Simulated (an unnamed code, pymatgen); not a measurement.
**Simulating diffraction from LuSc3**

Wanted: positions, intensities and indices of the lines of LuSc3. The structure is made up (other elements in a known structure type) and was relaxed with DFT (PBE) in that symmetry; it need not be stable.

Library: pymatgen 2026.9.24; kinematic powder neutron diffraction, constant wavelength, bound coherent scattering lengths of natural elements, Lorentz factor 1/(sin² θ cos θ), nuclear scattering alone.

## Run 1: neutrons of λ = 1.909 Å

Contents of run.py:

```python
from pymatgen.analysis.diffraction.neutron import NDCalculator
from pymatgen.core import Lattice, Structure

s = Structure.from_spacegroup(
    "I4/mmm", Lattice.tetragonal(4.69118, 9.34504),
    ["Lu", "Sc", "Sc"],
    [[0, 0, 0],
     [0.5, 0.5, 0],
     [0.5, 0, 0.25]], tol=1e-3)
print(s.composition.formula, "|", len(s), "sites | density %.3f g/cm^3" % s.density)
calc = NDCalculator(wavelength=1.909)
pat = calc.get_pattern(s, two_theta_range=(0, 90))
rows = sorted(zip(pat.y, pat.x, pat.d_hkls, pat.hkls), key=lambda r: -r[0])[:25]
print("the strongest lines\n     I   2theta       d  hkl")
for i, tt, d, hkls in rows:
    print("%6.1f %8.3f %7.4f  " % (i, tt, d) + " ".join("(" + " ".join(map(str, h["hkl"])) + ")x%d" % h["multiplicity"] for h in hkls))
```

```console
$ python run.py
```

```text
Lu2 Sc6 | 8 sites | density 5.003 g/cm^3
the strongest lines
     I   2theta       d  hkl
 100.0   41.328  2.7048  (1 1 2)x8
  69.3   84.919  1.4139  (3 1 2)x16
  42.9   70.429  1.6553  (2 0 4)x8
  38.5   48.025  2.3456  (2 0 0)x4
  34.5   85.224  1.4098  (1 1 6)x8
  33.0   89.784  1.3524  (2 2 4)x8
  21.5   70.268  1.6586  (2 2 0)x4
  19.1   48.229  2.3363  (0 0 4)x2
   3.1   26.319  4.1926  (1 0 1)x8
   1.6   55.587  2.0470  (2 1 1)x16
   1.2   66.533  1.7401  (2 1 3)x16
   1.2   43.162  2.5950  (1 0 3)x8
   1.0   33.446  3.3172  (1 1 0)x4
   0.9   23.575  4.6725  (0 0 2)x2
   0.9   86.308  1.3955  (2 1 5)x16
   0.8   54.172  2.0963  (2 0 2)x8
   0.7   59.963  1.9101  (1 1 4)x8
   0.6   66.698  1.7363  (1 0 5)x8
   0.5   75.276  1.5630  (2 2 2)x8
   0.5   76.470  1.5423  (3 0 1)x8
   0.5   80.094  1.4835  (3 1 0)x8
   0.5   86.156  1.3975  (3 0 3)x8
   0.1   75.590  1.5575  (0 0 6)x2
```

Time and hardware: 1.1 s on 4 threads of Arm Neoverse V2 (shared host), peak memory 0.17 GiB.

23 lines are printed; the strongest is 112 at 41.33° (d = 2.705 Å).

**Reading.** The cell of run 1 is tetragonal, I4/mmm. All indices obey h+k+l=2n, so the lattice is body-centred (I). The space group sets no further condition on zones or rows. Absences alone leave I4, I-4, I4/m, I422, I4mm, I-4m2, I-42m and I4/mmm; intensities must choose among them.

[Logs are printed without paths, hosts, clocks, repeated set-up lines and the standing remarks that a program may print on its own settings, such as how far it seeks lower states.]

[A formula made up here can match a known compound.]
